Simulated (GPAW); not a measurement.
Planning a run of GPAW 26.7.0 on WSeS (2H monolayer (Janus)). The input:

```python
import json
import numpy as np
from gpaw.mpi import world
from gpaw.response.g0w0 import G0W0

gw = G0W0('full.gpw',
    filename='gw',
    kpts=[0, 9],
    bands=(11, 15),
    ecut=18,
    nbands=23,
    truncation='2D',
    integrate_gamma='sphere',
    q0_correction=True,
    frequencies={'type': 'nonlinear', 'domega0': 0.15, 'omega2': 15.0},
    eta=0.1,
    nblocksmax=True)
gw.calculate()
res = {mode: {k: v for k, v in r.items() if k != 'sigma_eskwn'}
       for mode, r in gw.all_results.items()}

if world.rank == 0:
    with open('result.json', 'w') as f:
        json.dump(res, f, default=lambda x: x.tolist())
```

```sh
mpirun -n 4 gpaw python run.py
```

The stored states that it reads are on a 12×12×1 mesh. The cell holds 3 atoms: 1 W, 1 S and 1 Se. Its edges and angles: a = 3.251 Å, b = 3.251 Å, c = 14.600 Å, α = 90.0°, β = 90.0°, γ = 120.0°. Vacuum lies along c.

**Question.** Estimate wall time and host memory on 4 MPI ranks of Arm Neoverse V1, shared host.

It took 52 s; on shared hardware allow 26 s to 1.7 min. Peak host memory was 2.2 GiB.

The screening grows as filled bands × empty bands × pairs of k points, times the square of the screening basis for the matrix.

[Paths, hosts, dates, memory and timing lines, banners, echoed tables and standing remarks are left out of the program output.]

[Logs are printed without paths, hosts, clocks, repeated set-up lines and the standing remarks that a program may print on its own settings, such as how far it seeks lower states.]

[Runs of the session that timed out or met a known fault of the program may be left out.]

[Hosts, paths, dates, database ids (printed as entryN), source tags and the programs' standing remarks are cut or masked in the printed files.]
